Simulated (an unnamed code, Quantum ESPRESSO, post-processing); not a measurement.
# Ballistic transmission: Ti chain with one S atom in line, part 4 of 4

Aim: the zero-bias transmission with pwcond for this junction: Ti chain with one S atom in line.

Quantum ESPRESSO 7.5; plane-wave DFT, PBEsol, GBRV ultrasoft pseudopotentials; cross-check by the unnamed code with PAW datasets.

So far. Step 3 (Transmission with pwcond.x): The run is unpolarised; a magnetic state was not tried, may lie lower and would change T. Step 3 (Transmission with pwcond.x): At no point does T exceed the number of channels. That doesn't clear the run: at some energies its lead has fewer channels than the second code's.

### Step 6. The same in the unnamed code

As a check, the same structure is run in the unnamed code.

Level of this step: plane-wave DFT, PBEsol, unnamed-code PAW (unnamed code).

Contents of input.yaml:

```yaml
crystal:
  lattice:
    - [7.5, 0.0, 0.0]
    - [0.0, 7.5, 0.0]
    - [0.0, 0.0, 34.0128]
  atoms:
    - { symbol: Ti, position: [0.5, 0.5, 0.0] }
    - { symbol: Ti, position: [0.5, 0.5, 0.0676216013] }
    - { symbol: Ti, position: [0.5, 0.5, 0.1352432026] }
    - { symbol: Ti, position: [0.5, 0.5, 0.2028648038] }
    - { symbol: Ti, position: [0.5, 0.5, 0.2704864051] }
    - { symbol: Ti, position: [0.5, 0.5, 0.3381080064] }
    - { symbol: Ti, position: [0.5, 0.5, 0.4057296077] }
    - { symbol: S, position: [0.5, 0.5, 0.4661891994] }
    - { symbol: Ti, position: [0.5, 0.5, 0.526648791] }
    - { symbol: Ti, position: [0.5, 0.5, 0.5942703923] }
    - { symbol: Ti, position: [0.5, 0.5, 0.6618919936] }
    - { symbol: Ti, position: [0.5, 0.5, 0.7295135949] }
    - { symbol: Ti, position: [0.5, 0.5, 0.7971351962] }
    - { symbol: Ti, position: [0.5, 0.5, 0.8647567974] }
    - { symbol: Ti, position: [0.5, 0.5, 0.9323783987] }
kpoints:
  mp_grid: { grid: [1, 1, 4] }
hamiltonian:
  xc: pbesol
scf:
  occupations: { method: fermi_dirac, width: 0.1 }
  convergence: { dr2_threshold: 1.0e-08 }
output:
  transmission:
    leads: [[0, 1]]
    e_range: [-2.0, 2.0]
    de: 0.05
    kmesh: [1, 1]
    reduced_basis: true
  write_potential: true
  write_density: true
  volumetric_format: npy
  elf: true
```

Run with:

```sh
$ dft run input.yaml --threads 4 --pin off --max-ram 8192MiB --backend cpu --events-out ev --progress --plain --runs-dir out
```

Numbers of over 12 decimals in the logs are rounded to 6 here.

What it wrote:

```text
Engine: dft, aarch64-unknown-linux-gnu
Pseudopotentials: kind: paw
Pseudopotential: Ti, paw, valence charge 12, recommended cutoff 420 eV (normal), Ti.paw
Pseudopotential: S, paw, valence charge 6, recommended cutoff 420 eV (normal), S.paw
Functional definition: PBEsol
  exchange = pbesol_x
  correlation = pbesol_c
Crystal: 15 atoms, lattice volume = 1913.220 Å³
Basis set: ecut = 420 eV, 37441 PW (Γ)
Bands: 105, of which v1, the nominal top of the filled ones, is band 87 counted from 1 (86 counted from 0)
Symmetry: 16 space group operations
Space group: P4/mmm (ITA 123), of the structure as read, at distance tolerance 1.2e-4 Å
k-points: 3 of 4
Non-local potential: Ti, projectors of the file, l = 0: 3, l = 1: 2, l = 2: 3, l = 3: 1
Non-local potential: S, projectors of the file, l = 0: 2, l = 1: 2, l = 2: 2
PAW form: soft (Blöchl's): semilocal exchange-correlation on the pseudo side does not see the compensation charge
PAW frozen core: Ti, regenerated for the run's functional, and the local potential with it (the file was generated under x = pbe(κ = 0.804, μ = 0.219515), c = pbe(β = 0.066725))
PAW frozen core: S, regenerated for the run's functional, and the local potential with it (the file was generated under x = pbe(κ = 0.804, μ = 0.219515), c = pbe(β = 0.066725))
PAW one-centre angular grid: Ti, 590 points (default); XC on 64 Gauss nodes
PAW one-centre angular grid: S, 110 points (default); XC on 64 Gauss nodes
Initial density: superposition of atomic densities (neutral atoms: chi_scale 0, normalization atom), corrected by the library's trained network
Initial wavefunctions: pseudopotential atomic-orbital guess
Functional: x = pbesol(κ = 0.804, μ = 0.123457), c = pbesol(β = 0.046)
SCF iter   1: F=—  HF=-35468.031855 eV  |F-HF|=—  |Δ(HF+E_count)|=         —  Δρ=1.26e-2  dr2=3.16e1  ethr=1.77e-3  ⟨swp⟩=8.0  Hψ=2943  notcnv=0
automatic band count: the SCF goes on with 123 bands, as 105 were too few: the levels above may hold too much charge
preconditioner: auto → LDOS  [metal: Δε(μ)=0.009 eV  Ē_g=1.921 eV  σ=0.100 eV  W_gap=0.02  n_scr=174 (ndim 8)  ℏωp=6.6 eV  f_vac=0.599  D(μ)=55.55/eV (n_scr^D=388)  β→1.0]
SCF iter   2: F=—  HF=-35467.956580 eV  |F-HF|=—  |Δ(HF+E_count)|=   7.53e-2  Δρ=5.55e-3  dr2=1.25e0  ethr=1.77e-3  ⟨swp⟩=2.7  Hψ=624  notcnv=0
SCF iter   3: F=—  HF=-35467.886553 eV  |F-HF|=—  |Δ(HF+E_count)|=   7.00e-2  Δρ=3.55e-3  dr2=7.97e-1  ethr=7.16e-4  ⟨swp⟩=2.0  Hψ=738  notcnv=0
SCF iter   4: F=—  HF=-35467.819573 eV  |F-HF|=—  |Δ(HF+E_count)|=   6.70e-2  Δρ=1.24e-3  dr2=9.47e-2  ethr=4.58e-4  ⟨swp⟩=1.3  Hψ=386  notcnv=0
SCF iter   5: F=—  HF=-35467.816874 eV  |F-HF|=—  |Δ(HF+E_count)|=   2.70e-3  Δρ=6.72e-4  dr2=2.06e-2  ethr=5.44e-5  ⟨swp⟩=2.0  Hψ=454  notcnv=0
SCF iter   6: F=—  HF=-35467.816236 eV  |F-HF|=—  |Δ(HF+E_count)|=   6.38e-4  Δρ=2.41e-4  dr2=3.01e-3  ethr=1.19e-5  ⟨swp⟩=2.0  Hψ=464  notcnv=0
SCF iter   7: F=—  HF=-35467.816107 eV  |F-HF|=—  |Δ(HF+E_count)|=   1.29e-4  Δρ=8.98e-5  dr2=4.48e-4  ethr=1.73e-6  ⟨swp⟩=2.0  Hψ=443  notcnv=0
SCF iter   8: F=—  HF=-35467.816152 eV  |F-HF|=—  |Δ(HF+E_count)|=   4.51e-5  Δρ=5.90e-5  dr2=1.47e-4  ethr=2.58e-7  ⟨swp⟩=2.0  Hψ=523  notcnv=0
SCF iter   9: F=—  HF=-35467.816122 eV  |F-HF|=—  |Δ(HF+E_count)|=   3.00e-5  Δρ=2.79e-5  dr2=4.20e-5  ethr=8.47e-8  ⟨swp⟩=2.0  Hψ=380  notcnv=0
SCF iter  10: F=—  HF=-35467.816141 eV  |F-HF|=—  |Δ(HF+E_count)|=   1.89e-5  Δρ=1.54e-5  dr2=1.20e-5  ethr=2.41e-8  ⟨swp⟩=2.0  Hψ=386  notcnv=0
SCF iter  11: F=—  HF=-35467.815494 eV  |F-HF|=—  |Δ(HF+E_count)|=   6.47e-4  Δρ=4.20e-6  dr2=9.45e-7  ethr=6.91e-9  ⟨swp⟩=2.0  Hψ=383  notcnv=0
SCF iter  12: F=—  HF=-35467.815494 eV  |F-HF|=—  |Δ(HF+E_count)|=   1.96e-7  Δρ=1.73e-6  dr2=9.87e-8  ethr=5.43e-10  ⟨swp⟩=2.0  Hψ=460  notcnv=0
SCF iter  13: F=—  HF=-35467.815494 eV  |F-HF|=—  |Δ(HF+E_count)|=   1.22e-8  Δρ=1.05e-6  dr2=5.32e-8  ethr=5.67e-11  ⟨swp⟩=2.0  Hψ=518  notcnv=0
SCF iter  14: F=—  HF=-35467.815494 eV  |F-HF|=—  |Δ(HF+E_count)|=   1.53e-9  Δρ=4.37e-7  dr2=1.42e-8  ethr=3.06e-11  ⟨swp⟩=2.0  Hψ=405  notcnv=0
SCF iter  15: F=-35467.815494 eV  HF=-35467.815494 eV  |F-HF|=2.77e-9  |Δ(HF+E_count)|=  6.04e-10  Δρ=2.64e-7  dr2=3.54e-9  ethr=5.75e-12  ⟨swp⟩=2.0  Hψ=532  notcnv=0
SCF 1 converged in 15 iterations: F = -35467.815494 eV  dr2 = 3.54e-9
  greatest PAW one-centre occupation: 0.999 electrons in one spin orbital (limit 2), on the Ti atom at site 9 (counted from 0), in its partial waves of l = 0
transmission: 43 of 258 steps passed
transmission: 86 of 258 steps passed
[...]
transmission: 258 of 258 steps passed
WARN: The output density's exchange-correlation potential varies sharply where the density is thin. Do not read a vacuum level from v_tot or v_xc, or from such a field of the output density. On a cell that repeats whose density bears no net charge and no dipole along the vacuum's axis use v_es (v_loc + v_h of the components); under efield.dipole_correction with no amplitude use v_es + v_field, which holds any externa [...]
SCF converged after 15 iterations
Free energy (F): -35467.815494 eV
Harris-Foulkes:  -35467.815494 eV  (|F-HF|=2.77e-9)
Internal energy: -35466.066650 eV  (E = F + TS)
E sigma→0 (E₀):  -35466.941072 eV
Entropy (-TS):   -1.748844 eV (-116.590 meV/atom)
Fermi energy:    -1.257281 eV
--- Per-component energies (eV) ---
  E_band       = -4674.708950
  E_kinetic    = 3935.364922
  E_local      = -35813.531903  (includes V_loc(G=0)·N_el)
  E_nonlocal   = 230.624005
  E_hartree    = 15576.202365
  E_xc         = -1405.425229
  E_vxc        = -1729.145777  (∫ρ·V_xc dr)
  E_paw        = -14935.748653  (= ΣΔE_a)
  E_vpaw       = -2450.425302  (= ΣTr[D̂ρ^β])
  E_aug_tail   = 0.001610  (compensation charges beyond the density's cutoff)
  E_ewald      = -3055.567096
  E_core_change = 2.013330  (= ΣΔE_core)
  E_smearing   = -1.748844  (= −TS)
  E_closure    = -0.000000  (closes the sum)
  Σ components = -35467.815494   (vs F -35467.815494, Δ=0.00e0)
--- Band table (eV) ---
  k-point 0: bands = [... 83 lower, -1.3242, -1.2953, -1.2476, -1.2321, -1.1913, -1.1881, -1.1365, -1.1107, ... 32 higher]
  k-point 1: bands = [... 83 lower, -1.2943, -1.2517, -1.2311, -1.2109, -1.2109, -1.1923, -1.1875, -1.1836, ... 32 higher]
  k-point 2: bands = [... 83 lower, -1.3136, -1.3136, -1.2933, -1.2554, -1.2300, -1.1960, -1.1754, -1.1735, ... 32 higher]
--- Transmission ---
  basis      : 497 plane waves across, 43 finite elements along
  points     : 1, standing for a mesh of 1 x 1
  energies   : 81 from -2.000000 to 2.000000 eV about the Fermi level, 0.050000 eV apart; the leads are filled to 0.000000 eV, and channels, transmission and decay are at 0.000000 eV
  crystal 0  : Ti1, at the sites [0, 1], period 2.3000 Å, over 32.20 Å; its Hamiltonian steps by up to 15.1 meV
    offset         : up to 0.0000 Å between an atom of the period and one for which it stands
    channels       : 5.000000e0 a spin
    conductance    : none, the energies end too early or step too widely for 300 K: set another output.transmission.e_range or a lower de, or, where they end at an eighth of basis.ecutwfc, a higher one
  junction   : crystal 0 to crystal 0, -0.45 to 31.26 Å
    transmission   : 2.201974e0 a spin
    error estimate : 8.685941e-5 a spin from the reduction of the transverse basis, at the most 9.731127e-5 at 0.100000 eV
    conductance    : none, the energies end too early or step too widely for 300 K: set another output.transmission.e_range or a lower de, or, where they end at an eighth of basis.ecutwfc, a higher one
```

Wall time 84 s (4 threads of Arm Neoverse V2, shared host); peak memory 3.6 GiB; 5.2 min of CPU time.

Numbers from this step:

- free energy: -35467.8155 eV
- energy at zero smearing: -35466.9411 eV
- smearing term TS: 1.749 eV
- Fermi energy: -1.257 eV
- symmetry operations: 16
- transmission at the Fermi level, one spin: 2.202
- lead channels at the Fermi level, one spin: 5
- step of the lead's Hamiltonian over a period: 15.1 meV

Per spin. Table of transmission by energy, zero at the Fermi level:

```
energy (eV)  transmission
     -2.000         0.108
     -1.800         0.123
     -1.600         0.127
     -1.400         0.119
     -1.200         0.441
     -1.000         0.931
     -0.800          1.48
     -0.600          1.78
     -0.400          1.94
     -0.200          2.09
      0.000          2.20
      0.150          2.32
      0.200          2.29
      0.400          2.02
      0.600          1.80
      0.800          1.66
      1.000          1.45
      1.200          1.07
      1.400         0.730
      1.600         0.701
      1.800         0.670
      2.000         0.633
```

Per spin. Table of open channels by energy, zero at the Fermi level:

energy (eV), open channels and a bar from the least value:
```
    -2.00       1.00 
    -1.85       1.00 
    -1.70       1.00 
    -1.60       1.00 
    -1.45       1.00 
    -1.30       3.00 ############
    -1.15       3.00 ############
    -1.05       3.00 ############
    -0.90       4.00 ##################
    -0.75       4.00 ##################
    -0.60       4.00 ##################
    -0.50       4.00 ##################
    -0.35       4.00 ##################
    -0.20       4.00 ##################
    -0.05       5.00 ########################
     0.00       5.00 ########################
     0.05       6.00 ##############################
     0.20       6.00 ##############################
     0.35       6.00 ##############################
     0.50       6.00 ##############################
     0.60       6.00 ##############################
     0.75       6.00 ##############################
     0.90       6.00 ##############################
     1.05       6.00 ##############################
     1.15       6.00 ##############################
     1.30       4.00 ##################
     1.45       4.00 ##################
     1.60       4.00 ##################
     1.70       2.00 ######
     1.85       2.00 ######
     2.00       2.00 ######
```

Valence density in the ca plane at fractional y = 0.500, with atoms of Ti and S within 0.2 Å of it. It is the smooth field of the valence electrons, not physical close to the nuclei.

Ten steps, logarithmic in the rise over the least value, from '0' (0.00 × 1e0 e/Å³) to '9' (9.93 × 1e0 e/Å³), each cell a mean:
```
00000000000000000000000000000000000000000000
00000000000000000000000000000000000000000000
00000000000000000000000000000000000000000000
00000000000000000000000000000000000000000000
00000000000000000000000000000000000000000000
00000000000000001000000011100000001000000000
11111111111111111111111222221111111111111111
54322344322345432245432344432345322345432235
88534688643588753478864555544688743578753478
99744899854799963599975542555899853699964589
99644799743699853589974554554799843689863589
76433566533467632357643455543466532467643357
22222222222222222222222233322222222222222222
11111111111111111111001111111001111111111111
00000000000000000000000000000000000000000000
00000000000000000000000000000000000000000000
00000000000000000000000000000000000000000000
00000000000000000000000000000000000000000000
00000000000000000000000000000000000000000000
00000000000000000000000000000000000000000000
```
Columns run along c (16.0 Å, from fractional 0.20 to 0.67 of the cell), rows up along a (7.5 Å). Atoms in or near the plane, at fractional coordinates: Ti at (0.20, 0.50), Ti at (0.27, 0.50), Ti at (0.34, 0.50), Ti at (0.41, 0.50), S at (0.47, 0.50), Ti at (0.53, 0.50), Ti at (0.59, 0.50), Ti at (0.66, 0.50).

Electrostatic potential energy in the ca plane at fractional y = 0.500, with atoms of Ti and S within 0.2 Å of it. With pseudopotentials it is smooth inside the atoms' cores, unlike the true potential.

Values in eV, 11 rows by 16 columns, each cell a mean:
```
  3   3   3   3   3   3   3   3   3   3   3   3   3   3   3   3
  2   2   2   2   2   3   3   2   3   3   3   2   3   2   2   2
  1   2   1   1   1   2   2   1   2   3   2   1   2   1   1   1
 -4  -1  -5  -1  -4  -2  -2  -4   0   0  -1  -5  -1  -5  -2  -4
-28 -10 -31 -12 -26 -19 -18 -27 -15 -26 -15 -30 -10 -30 -13 -24
-36 -17 -38 -19 -35 -27 -26 -36 -26 -34 -24 -38 -17 -38 -20 -33
-21  -7 -23  -8 -19 -13 -13 -20  -9 -17 -10 -22  -6 -22  -9 -18
 -2   0  -2   0  -2   0   0  -2   1   2   0  -2   0  -2   0  -1
  2   2   2   2   2   2   2   2   3   3   2   2   2   2   2   2
  2   2   2   2   2   3   3   3   3   3   3   3   3   3   2   2
  3   3   3   3   3   3   3   3   3   3   3   3   3   3   3   3
```
Columns run along c (16.0 Å, from fractional 0.20 to 0.67 of the cell; values clipped at the 3rd and 97th percentile), rows up along a (7.5 Å). Atoms in or near the plane, at fractional coordinates: Ti at (0.20, 0.50), Ti at (0.27, 0.50), Ti at (0.34, 0.50), Ti at (0.41, 0.50), S at (0.47, 0.50), Ti at (0.53, 0.50), Ti at (0.59, 0.50), Ti at (0.66, 0.50).

The unnamed code finds T = 2.20 against pwcond's 2.38.

### Step 7. All levels side by side

All levels:

```
  step  T at the Fermi level (per spin)  conductance (G0)  r.m.s. T(E) from the first  CPU time of the step (s)  peak memory (GiB)
unnamed                           2.202                 -                           0                     311.6              3.628
pwcond                            2.378             2.378                      0.1698                         -                  -
```

Per spin. The transmission by energy, zero at the Fermi level:

```csv
energy (eV),unnamed code,pwcond
-2.00,0.108,0.113
-1.80,0.123,0.126
-1.60,0.127,0.128
-1.40,0.119,0.116
-1.20,0.441,0.538
-1.00,0.931,1.07
-0.90,1.23,1.34
-0.70,1.66,1.72
-0.50,1.86,1.87
-0.30,2.01,2.04
-0.10,2.14,2.20
0.00,2.20,2.38
0.10,2.31,2.28
0.30,2.16,2.04
0.50,1.90,1.85
0.70,1.73,1.68
0.90,1.57,1.51
1.00,1.45,1.39
1.20,1.07,1.50
1.40,0.730,0.0237
1.60,0.701,0.711
1.80,0.670,0.667
2.00,0.633,0.626
```

### Step 8. A check by hand

G = 2.38 × 77.48 µS = 184 µS a cell, a resistance of 5.43 kΩ.

### Step 9. What came out

| Property | Result |
| --- | --- |
| conductance from T at the Fermi level, a cell (G₀ = 2e²/h) | 2.38 G₀ |
| lead channels per spin | 6.00 |
| the same conductance by the unnamed code | 2.20 G₀ |

The junction conducts 2.38 G₀ a cell at the Fermi level (PBEsol, GBRV ultrasoft). At the Fermi level the junction passes 40 % of what the leads offer. At the Fermi level pwcond and the unnamed code differ by 8.0 %. Over -2 to 2 eV, T lies between 0.024 and 2.4 per spin. A band edge of the second code's lead lies within 0.06 eV of the Fermi level, so the channel count there hangs on small shifts and on temperature. pwcond's lead, cut out of the junction cell, has fewer channels than the unnamed code's near 0.7 and 1.4 eV, so its T is in doubt there. The geometry is as built, not relaxed, and the leads are short. The chain ran without spin polarisation; chains of d metals can be magnetic.

[Logs are printed without paths, hosts, clocks, repeated set-up lines and the standing remarks that a program may print on its own settings, such as how far it seeks lower states.]

[Hosts, paths, dates, database ids (printed as entryN), source tags and the programs' standing remarks are cut or masked in the printed files.]

[Maps of the electrostatic potential energy from the unnamed code leave out the sawtooth potential of an applied field or a dipole correction, so their vacuum need not be flat; planar profiles and work functions include it.]
